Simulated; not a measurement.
# λ, α²F and ρ(T) of ErTe3 (Cmcm)

Question: is the lattice of ErTe3 (Cmcm) stable, and if so, what are its coupling constant and resistivity?

Calculated with an electronic-structure code; DFT PBEsol, scalar-relativistic, plane waves, PAW, the trivalent lanthanide norm-conserving with 4f in the core; PAW set nc+soft_1.

### 1. Set-up

Symmetry: Cmcm, No. 63, orthorhombic system. The conventional cell has a = 4.277 Å, b = 25.275 Å, c = 4.279 Å, α = 90.00°, β = 90.00°, γ = 90.00°. Nearest to Er lie 9 Te at 3.14 to 3.28 Å. Nearest to Te lie 5 Er at 3.14 to 3.15 Å. Te has 4 Te at 3.02 Å and 2 Er at 3.28 Å nearest. Nearest to Te lie 4 Te at 3.02 Å and 2 Er at 3.28 Å. Farther neighbours and most contacts between anions are not listed.

### 2. Relaxation

Lattice constant and positions set the bands and the force constants, so the cell is relaxed first.

input.yaml

```yaml
crystal:
  lattice:
    - [2.1386, -12.6375, 0.0]
    - [2.1386, 12.6375, 0.0]
    - [0.0, 0.0, 4.2787]
  atoms:
    - { symbol: Er, position: [0.6702, 0.3298, 0.75] }
    - { symbol: Er, position: [0.3298, 0.6702, 0.25] }
    - { symbol: Te, position: [0.79434, 0.20566, 0.75] }
    - { symbol: Te, position: [0.20566, 0.79434, 0.25] }
    - { symbol: Te, position: [0.07197, 0.92803, 0.75] }
    - { symbol: Te, position: [0.92803, 0.07197, 0.25] }
    - { symbol: Te, position: [0.57184, 0.42816, 0.25] }
    - { symbol: Te, position: [0.42816, 0.57184, 0.75] }
kpoints:
  mp_grid: { grid: [6, 6, 6] }
hamiltonian:
  xc: pbesol
  pseudopotentials:
    kind: paw
    paw:
      Er: "pseudopotentials/pbe/nc/lanthanide_3plus/Er.nc.paw"
      folder: soft_1
    xc_functional: pbe
scf:
  occupations: { method: gaussian, width: 0.1 }
output:
  forces: true
  stress: true
  eigenvalues: true
relax:
  adjacent_minimum: "off"
  f_tol: 0.005
  max_steps: 80
  cell: { stress_tol: 0.05 }
```

Started as:

```bash
$ dft run input.yaml --threads 8 --pin off --max-ram 20480MiB --backend cpu --events-out ev --progress --plain --runs-dir out
```

Numbers of over 12 decimals in the logs are rounded to 6 here.

The program printed:

```text
basis.fft_grid_basis auto: the FFT boxes are laid along the combinations [[1, 1, 0], [0, 1, 0], [0, 0, 1]] of the cell's own vectors, 4.277, 12.817 and 4.279 Å long. The dense box has 40×120×40 points. Along the cell's own vectors, as sized, it would have 120×120×40, 3.00 times as many. Of the 8 symmetry operations that the crystal satisfies within crystal.symmetry.tolerance (time reversal apart; of a slab, those tha [...]
Er: read from a norm-conserving record beside PAW files; such a site has no one-centre terms, and under a hybrid no exact exchange with its core (scaled_semilocal), whatever hamiltonian.pseudopotentials.frozen_core_exchange says
Engine: dft, aarch64-unknown-linux-gnu
Pseudopotentials: kind: paw
Pseudopotential: Er, nc, valence charge 11, recommended cutoff 761.918815 eV (normal), <dir>
Pseudopotential: Te, paw, valence charge 16, recommended cutoff 420 eV (normal), soft_1/Te.paw
Functional definition: PBEsol
  exchange = pbesol_x
  correlation = pbesol_c
Crystal: 8 atoms, lattice volume = 231.277 Å³
Basis set: ecut = 761.918815 eV, 11123 PW (Γ), FFT grids on a1+a2, a2, a3, exchange–correlation on 80×240×80 points (8 copies of the dense FFT grid, shifted against one another)
Bands: 71, of which v1, the nominal top of the filled ones, is band 59 counted from 1 (58 counted from 0)
Symmetry: 8 space group operations
Space group: Cmcm (ITA 63), of the structure as read, at distance tolerance 6.1e-5 Å
k-points: 52 of 216
Non-local potential: Er, projectors of the file, l = 0: 2, l = 1: 2, l = 2: 2, l = 3: 1
Non-local potential: Te, projectors of the file, l = 0: 2, l = 1: 2, l = 2: 2, l = 3: 1
PAW form: soft (Blöchl's): semilocal exchange-correlation on the pseudo side does not see the compensation charge
PAW frozen core: Te, regenerated for the run's functional, and the local potential with it (the file was generated under x = pbe(κ = 0.804, μ = 0.219515), c = pbe(β = 0.066725))
PAW one-centre angular grid: Te, 590 points (default); XC on 64 Gauss nodes
Initial density: superposition of atomic densities (chi_scale 0.1, normalization cell, long waves 21 % of neutral atoms (reshape's long-wave potential 1.21 eV rms, cloud 3.27 Å wide))
Initial wavefunctions: pseudopotential atomic-orbital guess
Functional: x = pbesol(κ = 0.804, μ = 0.123457), c = pbesol(β = 0.046)
SCF iter   1: F=—  HF=-43877.808024 eV  |F-HF|=—  |Δ(HF+E_count)|=         —  Δρ=6.29e-2  dr2=1.50e2  ethr=3.10e-3  ⟨swp⟩=7.1  Hψ=15606  notcnv=0
preconditioner: auto → Kerker (q_TF=auto, 2.439 Å⁻¹)  [metal: Δε(μ)=0.005 eV  Ē_g=7.042 eV  σ=0.100 eV  W_gap=0.03  n_scr=62 (ndim 8)  ℏωp=15.8 eV  f_vac=0.000  D(μ)=4.38/eV (n_scr^D=24)]
SCF iter   2: F=—  HF=-43871.307465 eV  |F-HF|=—  |Δ(HF+E_count)|=    6.50e0  Δρ=2.48e-2  dr2=3.45e1  ethr=3.10e-3  ⟨swp⟩=4.6  Hψ=7311  notcnv=0  defer=152
SCF iter   3: F=—  HF=-43869.257593 eV  |F-HF|=—  |Δ(HF+E_count)|=    2.05e0  Δρ=1.27e-2  dr2=1.10e1  ethr=3.10e-3  ⟨swp⟩=3.6  Hψ=5381  notcnv=0  defer=193
SCF iter   4: F=—  HF=-43868.118113 eV  |F-HF|=—  |Δ(HF+E_count)|=    1.14e0  Δρ=6.79e-3  dr2=1.07e0  ethr=3.10e-3  ⟨swp⟩=4.0  Hψ=6230  notcnv=0  defer=230
SCF iter   5: F=—  HF=-43867.987549 eV  |F-HF|=—  |Δ(HF+E_count)|=   1.31e-1  Δρ=3.03e-3  dr2=1.15e-1  ethr=9.09e-4  ⟨swp⟩=3.3  Hψ=4903  notcnv=0  defer=247
SCF iter   6: F=—  HF=-43867.975234 eV  |F-HF|=—  |Δ(HF+E_count)|=   1.23e-2  Δρ=1.13e-3  dr2=4.35e-2  ethr=9.72e-5  ⟨swp⟩=2.2  Hψ=4441  notcnv=0  defer=243
SCF iter   7: F=—  HF=-43867.970857 eV  |F-HF|=—  |Δ(HF+E_count)|=   4.38e-3  Δρ=5.42e-4  dr2=4.33e-3  ethr=3.68e-5  ⟨swp⟩=1.9  Hψ=3699  notcnv=0  defer=243
SCF iter   8: F=—  HF=-43867.970290 eV  |F-HF|=—  |Δ(HF+E_count)|=   5.67e-4  Δρ=1.45e-4  dr2=2.18e-4  ethr=3.67e-6  ⟨swp⟩=2.1  Hψ=4926  notcnv=0  defer=243
SCF iter   9: F=—  HF=-43867.970265 eV  |F-HF|=—  |Δ(HF+E_count)|=   2.52e-5  Δρ=4.67e-5  dr2=3.61e-5  ethr=1.85e-7  ⟨swp⟩=2.7  Hψ=6221  notcnv=0  defer=243
SCF iter  10: F=—  HF=-43867.970187 eV  |F-HF|=—  |Δ(HF+E_count)|=   7.76e-5  Δρ=1.97e-5  dr2=3.87e-6  ethr=3.06e-8  ⟨swp⟩=2.0  Hψ=4172  notcnv=0  defer=243
SCF iter  11: F=—  HF=-43867.970187 eV  |F-HF|=—  |Δ(HF+E_count)|=   2.93e-7  Δρ=6.85e-6  dr2=4.94e-7  ethr=3.28e-9  ⟨swp⟩=2.0  Hψ=4210  notcnv=0  defer=243
SCF iter  12: F=-43867.970187 eV  HF=-43867.970187 eV  |F-HF|=2.79e-8  |Δ(HF+E_count)|=   6.58e-8  Δρ=3.22e-6  dr2=4.17e-8  ethr=8.47e-11  ⟨swp⟩=16.0  Hψ=21221  notcnv=0
SCF 1 converged in 12 iterations: F = -43867.970187 eV  dr2 = 4.17e-8
  greatest PAW one-centre occupation: 0.998 electrons in one spin orbital (limit 2), on the Te atom at site 5 (counted from 0), in its partial waves of l = 2
relax step   1: F+E_penalty+E_count = -43867.97018694 eV  Δ(F+E_penalty+E_count) = +0.000e0 eV  max|allowed force component| = 2.079e-1 eV/Å  Δτ_max = 0.0000 Å  P = -0.921 GPa  Ω = 231.277 Å³  (12 SCF iters, dr2 threshold 1.00e-7 eV, accepted)
Crystal: 8 atoms, lattice volume = 230.218 Å³
Basis set: ecut = 761.918815 eV, 11031 PW (Γ), FFT grids on a1+a2, a2, a3, exchange–correlation on 80×240×80 points (8 copies of the dense FFT grid, shifted against one another)
Initial density: handed on by an earlier stage of this run
Initial wavefunctions: those handed on with the density
iter 1 solved again at ethr=1.66e-4 eV; its pass at ethr=3.10e-3 eV (dr2=1.96e-1 eV) is discarded
SCF iter   1: F=—  HF=-43868.012974 eV  |F-HF|=—  |Δ(HF+E_count)|=         —  Δρ=7.00e-3  dr2=1.94e-1  ethr=1.66e-4  ⟨swp⟩=1.5  Hψ=19180  notcnv=0
preconditioner: auto → LDOS  [insulator: Δε(μ)=0.109 eV  Ē_g=8.064 eV  σ=0.100 eV  W_gap=0.55  n_scr=62 (ndim 8)  ℏωp=15.9 eV  f_vac=0.018  D(μ)=1.49/eV (n_scr^D=4)  ε∞_Penn≈4.9  β→1.0]
SCF iter   2: F=—  HF=-43868.071258 eV  |F-HF|=—  |Δ(HF+E_count)|=   5.83e-2  Δρ=8.17e-3  dr2=4.97e-1  ethr=1.64e-4  ⟨swp⟩=3.4  Hψ=8640  notcnv=0  defer=1  recentre
SCF iter   3: F=—  HF=-43867.965197 eV  |F-HF|=—  |Δ(HF+E_count)|=   1.06e-1  Δρ=1.60e-3  dr2=2.49e-2  ethr=1.64e-4  ⟨swp⟩=3.2  Hψ=8207  notcnv=0  defer=4
SCF iter   4: F=—  HF=-43867.961350 eV  |F-HF|=—  |Δ(HF+E_count)|=   3.85e-3  Δρ=5.28e-4  dr2=4.10e-4  ethr=2.11e-5  ⟨swp⟩=3.0  Hψ=7110  notcnv=0  defer=6
SCF iter   5: F=—  HF=-43867.961357 eV  |F-HF|=—  |Δ(HF+E_count)|=   6.56e-6  Δρ=9.30e-5  dr2=3.37e-5  ethr=3.48e-7  ⟨swp⟩=2.1  Hψ=4507  notcnv=0  defer=6
SCF iter   6: F=—  HF=-43867.961351 eV  |F-HF|=—  |Δ(HF+E_count)|=   5.96e-6  Δρ=2.29e-5  dr2=2.01e-6  ethr=2.86e-8  ⟨swp⟩=2.0  Hψ=5522  notcnv=0  defer=6
[...]
preconditioner: auto → Kerker (q_TF=auto, 2.442 Å⁻¹)  [metal: Δε(μ)=0.074 eV  Ē_g=8.043 eV  σ=0.100 eV  W_gap=0.40  n_scr=62 (ndim 8)  ℏωp=15.9 eV  f_vac=0.000  D(μ)=2.01/eV (n_scr^D=4)]
SCF iter   3: F=—  HF=-43867.996844 eV  |F-HF|=—  |Δ(HF+E_count)|=   1.86e-3  Δρ=1.02e-3  dr2=6.32e-3  ethr=1.33e-5  ⟨swp⟩=2.3  Hψ=6687  notcnv=0
SCF iter   4: F=—  HF=-43867.996506 eV  |F-HF|=—  |Δ(HF+E_count)|=   3.38e-4  Δρ=4.73e-4  dr2=1.49e-3  ethr=5.36e-6  ⟨swp⟩=1.0  Hψ=3692  notcnv=0
SCF iter   5: F=—  HF=-43867.996319 eV  |F-HF|=—  |Δ(HF+E_count)|=   1.87e-4  Δρ=1.23e-4  dr2=1.04e-4  ethr=1.26e-6  ⟨swp⟩=2.2  Hψ=5138  notcnv=0
SCF iter   6: F=—  HF=-43867.996300 eV  |F-HF|=—  |Δ(HF+E_count)|=   1.96e-5  Δρ=3.53e-5  dr2=1.04e-5  ethr=8.85e-8  ⟨swp⟩=3.0  Hψ=6769  notcnv=0
SCF iter   7: F=—  HF=-43867.996226 eV  |F-HF|=—  |Δ(HF+E_count)|=   7.31e-5  Δρ=1.21e-5  dr2=5.54e-7  ethr=8.80e-9  ⟨swp⟩=2.0  Hψ=4151  notcnv=0
SCF iter   8: F=—  HF=-43867.996226 eV  |F-HF|=—  |Δ(HF+E_count)|=   2.30e-8  Δρ=3.60e-6  dr2=4.70e-8  ethr=4.70e-10  ⟨swp⟩=2.0  Hψ=4880  notcnv=0
SCF iter   9: F=—  HF=-43867.996226 eV  |F-HF|=—  |Δ(HF+E_count)|=   1.16e-9  Δρ=1.05e-6  dr2=4.76e-9  ethr=3.98e-11  ⟨swp⟩=2.9  Hψ=6969  notcnv=0
SCF iter  10: F=—  HF=-43867.996226 eV  |F-HF|=—  |Δ(HF+E_count)|=  9.46e-11  Δρ=5.16e-7  dr2=7.70e-10  ethr=4.03e-12  ⟨swp⟩=2.0  Hψ=6662  notcnv=0
SCF iter  11: F=-43867.996226 eV  HF=-43867.996226 eV  |F-HF|=2.18e-11  |Δ(HF+E_count)|=  1.38e-10  Δρ=1.22e-7  dr2=5.01e-11  ethr=1.00e-12  ⟨swp⟩=5.3  Hψ=17353  notcnv=0
SCF 3 converged in 11 iterations: F = -43867.996226 eV  dr2 = 5.01e-11
relax step   3: F+E_penalty+E_count = -43867.99622642 eV  Δ(F+E_penalty+E_count) = -2.604e-2 eV  max|allowed force component| = 2.268e-2 eV/Å  Δτ_max = 0.0530 Å  P = +0.007 GPa  Ω = 229.497 Å³  energy of the carried Pulay correction = +5.307e-5 eV  (11 SCF iters, accepted)
[...]
relax step   4: F+E_penalty+E_count = -43867.99674612 eV  Δ(F+E_penalty+E_count) = -5.197e-4 eV  max|allowed force component| = 5.354e-3 eV/Å  Δτ_max = 0.0063 Å  P = +0.010 GPa  Ω = 229.181 Å³  energy of the carried Pulay correction = +6.251e-5 eV  (6 SCF iters, dr2 threshold 6.68e-8 eV, accepted)
[...]
relax step   5: F+E_penalty+E_count = -43867.99676536 eV  Δ(F+E_penalty+E_count) = -1.923e-5 eV  max|allowed force component| = 1.383e-3 eV/Å  Δτ_max = 0.0025 Å  P = +0.004 GPa  Ω = 229.127 Å³  energy of the carried Pulay correction = +6.415e-5 eV  (7 SCF iters, dr2 threshold 1.79e-9 eV, accepted)
Initial wavefunctions: pseudopotential atomic-orbital guess (no wavefunctions were taken with the density)
iter 1 solved again at ethr=1.27e-7 eV; its pass at ethr=3.10e-3 eV (dr2=1.50e-4 eV) is discarded
SCF iter   1: F=—  HF=-43867.996781 eV  |F-HF|=—  |Δ(HF+E_count)|=         —  Δρ=4.42e-6  dr2=5.13e-9  ethr=1.27e-7  ⟨swp⟩=3.8  Hψ=26589  notcnv=0
eigensolver tolerance schedule: the retry pair's looser diagonalisation over-reported the residual by 29137.29 of it (diagonalisation noise at an unbounded share of the residual, at the tolerance the schedule requests for it); recorded, not acted on — ethr = c·dr2/N_el stays at c = 1.0e-1
preconditioner: auto → Kerker (q_TF=auto, 2.443 Å⁻¹)  [metal: Δε(μ)=0.097 eV  Ē_g=8.028 eV  σ=0.100 eV  W_gap=0.49  n_scr=62 (ndim 8)  ℏωp=15.9 eV  f_vac=0.000  D(μ)=1.97/eV (n_scr^D=4)]
SCF iter   2: F=—  HF=-43867.996706 eV  |F-HF|=—  |Δ(HF+E_count)|=   7.54e-5  Δρ=2.30e-6  dr2=2.21e-9  ethr=4.35e-12  ⟨swp⟩=4.0  Hψ=10216  notcnv=0
SCF iter   3: F=—  HF=-43867.996706 eV  |F-HF|=—  |Δ(HF+E_count)|=   2.71e-9  Δρ=9.89e-7  dr2=9.81e-10  ethr=1.87e-12  ⟨swp⟩=1.0  Hψ=3692  notcnv=0
SCF iter   4: F=—  HF=-43867.996706 eV  |F-HF|=—  |Δ(HF+E_count)|=  5.68e-10  Δρ=1.14e-7  dr2=2.81e-10  ethr=1.00e-12  ⟨swp⟩=1.0  Hψ=3693  notcnv=0
SCF iter   5: F=-43867.996706 eV  HF=-43867.996706 eV  |F-HF|=3.64e-11  |Δ(HF+E_count)|=  1.46e-11  Δρ=4.44e-8  dr2=2.52e-11  ethr=1.00e-12  ⟨swp⟩=6.2  Hψ=15241  notcnv=0
SCF 6 converged in 5 iterations: F = -43867.996706 eV  dr2 = 2.52e-11
relax step   6: F+E_penalty+E_count = -43867.99670579 eV  Δ(F+E_penalty+E_count) = +5.956e-5 eV  max|allowed force component| = 1.377e-3 eV/Å  Δτ_max = 0.0000 Å  P = +0.003 GPa  Ω = 229.127 Å³  stress off target by 5.86e-3 GPa  SCF on the basis re-selected at this cell (its energy is not comparable with the rows above)  (5 SCF iters)
basis re-selected at this cell: Δ(F+E_penalty+E_count) = +5.956e-5 eV, ΔP = -0.001 GPa vs the last step (what re-selecting the basis moved, of the pressure what is left beyond the Pulay correction that the steps carried, after the strain that the cell walked since its last selection, with what the two solves' SCF thresholds leave and, on support functions, any second-order correction that the steps lacked; it is no m [...]
SCF converged after 5 iterations
Free energy (F): -43867.996706 eV
Harris-Foulkes:  -43867.996706 eV  (|F-HF|=3.64e-11)
Internal energy: -43867.986875 eV  (E = F + TS)
E sigma→0 (E₀):  -43867.991790 eV
Entropy (-TS):   -0.009831 eV (-1.229 meV/atom)
Fermi energy:    10.605845 eV
--- Per-component energies (eV) ---
  E_band       = -1646.918004
  E_kinetic    = 1646.099860
  E_local      = -10231.106449  (includes V_loc(G=0)·N_el)
  E_nonlocal   = 397.909876
  E_hartree    = 4975.435888
  E_xc         = -1355.591078
  E_vxc        = -1032.618772  (∫ρ·V_xc dr)
  E_paw        = -27561.701241  (= ΣΔE_a)
  E_vpaw       = -2378.074062  (= ΣTr[D̂ρ^β])
  E_aug_tail   = -0.000031  (compensation charges beyond the density's cutoff)
  E_ewald      = -11741.282568
  E_core_change = 2.248867  (= ΣΔE_core)
  E_smearing   = -0.009831  (= −TS)
  E_closure    = 0.000000  (closes the sum)
  Σ components = -43867.996706   (vs F -43867.996706, Δ=0.00e0)
--- Forces (eV/Å), atoms counted from 1 ---
  atom   1  Er     0.00000000    -0.00137668    -0.00000000
  atom   2  Er     0.00000000     0.00137668     0.00000000
  atom   3  Te     0.00000000    -0.00026429    -0.00000000
  atom   4  Te     0.00000000     0.00026429     0.00000000
  atom   5  Te     0.00000000    -0.00065340    -0.00000000
  atom   6  Te     0.00000000     0.00065340     0.00000000
  atom   7  Te     0.00000000     0.00005364    -0.00000000
  atom   8  Te     0.00000000    -0.00005364     0.00000000
  max |Σ_I F_I| component: 6.78e-21 eV/Å
--- Stress (GPa, compression-positive) ---
        0.002832       0.000000       0.000000
        0.000000       0.001176       0.000000
        0.000000       0.000000       0.005857
  P = ⅓ Tr σ = 0.0033 GPa (0.033 kbar)
--- Band table (eV; the first three rows and the last of 52) ---
  k-point 0: bands = [... 55 lower, 10.2180, 10.5337, 10.5390, 12.1240, 12.6319, 12.7860, 12.9714, 13.0200, ... 8 higher]
  k-point 1: bands = [... 55 lower, 10.0367, 10.2969, 10.4408, 12.0407, 12.1573, 12.1706, 12.4084, 12.4154, ... 8 higher]
  k-point 2: bands = [... 55 lower, 9.2789, 9.9266, 10.0782, 10.3218, 10.5127, 10.9135, 11.0408, 12.9796, ... 8 higher]
  k-point 51: bands = [... 55 lower, 8.9040, 9.3889, 9.3889, 9.5722, 9.5722, 10.3895, 10.3895, 13.4963, ... 8 higher]
--- Relaxed structure (5 steps of the walk, 4 accepted, 1 SCFs on fresh bases) ---
  F+E_penalty+E_count = -43867.99670579 eV   max|allowed force component| = 1.377e-3 eV/Å   (the final SCF, on the basis selected at the relaxed cell)
  cell:  # Å, volume = 229.1270 Å³
    - [2.131746, -12.592629, 0.0]
    - [2.131746, 12.592629, 0.0]
    - [0.0, 0.0, 4.267704]
  atoms:
    - { symbol: Er, position: [0.669690, 0.330310, 0.75] }
    - { symbol: Er, position: [0.330310, 0.669690, 0.25] }
    - { symbol: Te, position: [0.793626, 0.206374, 0.75] }
    - { symbol: Te, position: [0.206374, 0.793626, 0.25] }
    - { symbol: Te, position: [0.073892, 0.926108, 0.75] }
    - { symbol: Te, position: [0.926108, 0.073892, 0.25] }
    - { symbol: Te, position: [0.573682, 0.426318, 0.25] }
    - { symbol: Te, position: [0.426318, 0.573682, 0.75] }
```

Wall time 2 min (8 threads of Arm Neoverse V1, shared host); peak memory 2.6 GiB; 16 min of CPU time.

The files freeze the 4f shell of Er into the core, so its moment is left out.

Step by step:

| step | energy less that of the first step (eV) | largest force component (eV/Å) | pressure (GPa) | volume (Å³) |
| --- | --- | --- | --- | --- |
| 1 | 0.0000 | 0.2079 | -0.92 | 231.28 |
| 2 | 0.0088 | 0.2117 | 0.99 | 230.22 |
| 3 | -0.0260 | 0.0227 | 0.01 | 229.50 |
| 4 | -0.0266 | 0.0054 | 0.01 | 229.18 |
| 5 | -0.0266 | 0.0014 | 0.00 | 229.13 |
| 6* | -0.0265 | 0.0014 | 0.00 | 229.13 |

Relaxation steps marked * repeat the geometry before them on a plane-wave basis chosen anew for their cell, so energy and pressure can jump there. Relaxation step 2 was tried and not accepted.

Forces are held to the 8 operations that the run works with; a distortion that breaks them can't arise in this run.

| conventional cell, symmetrised | before | after | change |
| --- | --- | --- | --- |
| a (Å) | 4.277 | 4.263 | -0.3 % |
| b (Å) | 25.275 | 25.185 | -0.4 % |
| c (Å) | 4.279 | 4.268 | -0.3 % |
| volume (Å³/atom) | 28.91 | 28.64 | -0.9 % |

The atoms that moved most (Å, as changes of fractional coordinates times the final cell):

| atom | dx | dy | dz | length |
| --- | --- | --- | --- | --- |
| Te6 | 0.000 | 0.048 | 0.000 | 0.048 |
| Te5 | 0.000 | -0.048 | 0.000 | 0.048 |
| Te7 | 0.000 | -0.046 | 0.000 | 0.046 |
| Te8 | 0.000 | 0.046 | 0.000 | 0.046 |
| Te3 | 0.000 | 0.018 | 0.000 | 0.018 |
| Te4 | 0.000 | -0.018 | 0.000 | 0.018 |
| Er1 | 0.000 | 0.013 | 0.000 | 0.013 |
| Er2 | 0.000 | -0.013 | 0.000 | 0.013 |

The relaxed structure:

```cif
data_structure
_symmetry_space_group_name_H-M 'P 1'
_symmetry_Int_Tables_number 1
_cell_length_a 12.7718
_cell_length_b 12.7718
_cell_length_c 4.2677
_cell_angle_alpha 90.000
_cell_angle_beta 90.000
_cell_angle_gamma 160.784
_cell_volume 229.13
loop_
_atom_site_label
_atom_site_type_symbol
_atom_site_fract_x
_atom_site_fract_y
_atom_site_fract_z
_atom_site_occupancy
Er1 Er 0.66969 0.33031 0.75000 1
Er2 Er 0.33031 0.66969 0.25000 1
Te3 Te 0.79363 0.20637 0.75000 1
Te4 Te 0.20637 0.79363 0.25000 1
Te5 Te 0.07389 0.92611 0.75000 1
Te6 Te 0.92611 0.07389 0.25000 1
Te7 Te 0.57368 0.42632 0.25000 1
Te8 Te 0.42632 0.57368 0.75000 1
```

Numbers from this step:

```yaml
pressure: 0.003288 GPa
volume_per_atom: 28.64 Å³/atom
metallic_on_mesh: yes
gap_on_the_k_mesh: 0 eV
```

The largest force is now 0.0014 eV/Å and the largest stress component 0.0059 GPa.

### 3. Relaxing tightly for phonons

Phonons are second derivatives about the minimum, so the remaining forces must be small: the thresholds are tightened.

input.yaml, the sections that differ from step 2:

```yaml
crystal:
  lattice:
    - [2.1317461982, -12.5926288378, 0.0]
    - [2.1317461982, 12.5926288378, 0.0]
    - [0.0, 0.0, 4.267704375]
  atoms:
    - { symbol: Er, position: [0.6696902169, 0.3303097831, 0.75] }
    - { symbol: Er, position: [0.3303097831, 0.6696902169, 0.25] }
    - { symbol: Te, position: [0.793626244, 0.206373756, 0.75] }
    - { symbol: Te, position: [0.206373756, 0.793626244, 0.25] }
    - { symbol: Te, position: [0.0738921322, 0.9261078678, 0.75] }
    - { symbol: Te, position: [0.9261078678, 0.0738921322, 0.25] }
    - { symbol: Te, position: [0.5736821962, 0.4263178038, 0.25] }
    - { symbol: Te, position: [0.4263178038, 0.5736821962, 0.75] }
scf:
  occupations: { method: methfessel_paxton, width: 0.2 }
relax:
  adjacent_minimum: "off"
  f_tol: 0.001
  max_steps: 60
  cell: { stress_tol: 0.01 }
# kpoints, hamiltonian, output: as in step 2
```

The program printed:

```text
[the first part of the log is left out]
  atom   2  Er     0.00000000     0.00044049     0.00000000
  atom   3  Te    -0.00000000     0.00039705     0.00000000
  atom   4  Te     0.00000000    -0.00039705     0.00000000
  atom   5  Te     0.00000000    -0.00005823     0.00000000
  atom   6  Te     0.00000000     0.00005823     0.00000000
  atom   7  Te     0.00000000    -0.00002921     0.00000000
  atom   8  Te     0.00000000     0.00002921     0.00000000
  max |Σ_I F_I| component: 1.56e-19 eV/Å
--- Stress (GPa, compression-positive) ---
[...]
cell:  # Å, volume = 229.0571 Å³
    - [2.131429, -12.592135, 0]
    - [2.131429, 12.592135, 0]
    - [0, 0, 4.267206]
  atoms:
    - { symbol: Er, position: [0.669675, 0.330325, 0.750000] }
    - { symbol: Er, position: [0.330325, 0.669675, 0.25] }
    - { symbol: Te, position: [0.793574, 0.206426, 0.750000] }
    - { symbol: Te, position: [0.206426, 0.793574, 0.25] }
    - { symbol: Te, position: [0.073814, 0.926186, 0.750000] }
    - { symbol: Te, position: [0.926186, 0.073814, 0.25] }
    - { symbol: Te, position: [0.573606, 0.426394, 0.25] }
    - { symbol: Te, position: [0.426394, 0.573606, 0.750000] }
[key lines of the parts left out:]
P = ⅓ Tr σ = -0.0008 GPa (-0.008 kbar)
```

Run time: 84 s. Hardware: 8 threads; peak memory 2.6 GiB.

Little changed from the start: no atom moved by 0.005 Å and no cell edge by 0.1 %.

Numbers from this step:

```yaml
pressure: -7.55e-4 GPa
volume_per_atom: 28.63 Å³/atom
```

The largest force is now 4.4e-4 eV/Å and the largest stress component 0.0035 GPa, small enough for phonons.

(Continued in part 2 of 3.)

[Logs are printed without paths, hosts, clocks, repeated set-up lines and the standing remarks that a program may print on its own settings, such as how far it seeks lower states.]

[Hosts, paths, dates, database ids (printed as entryN), source tags and the programs' standing remarks are cut or masked in the printed files.]
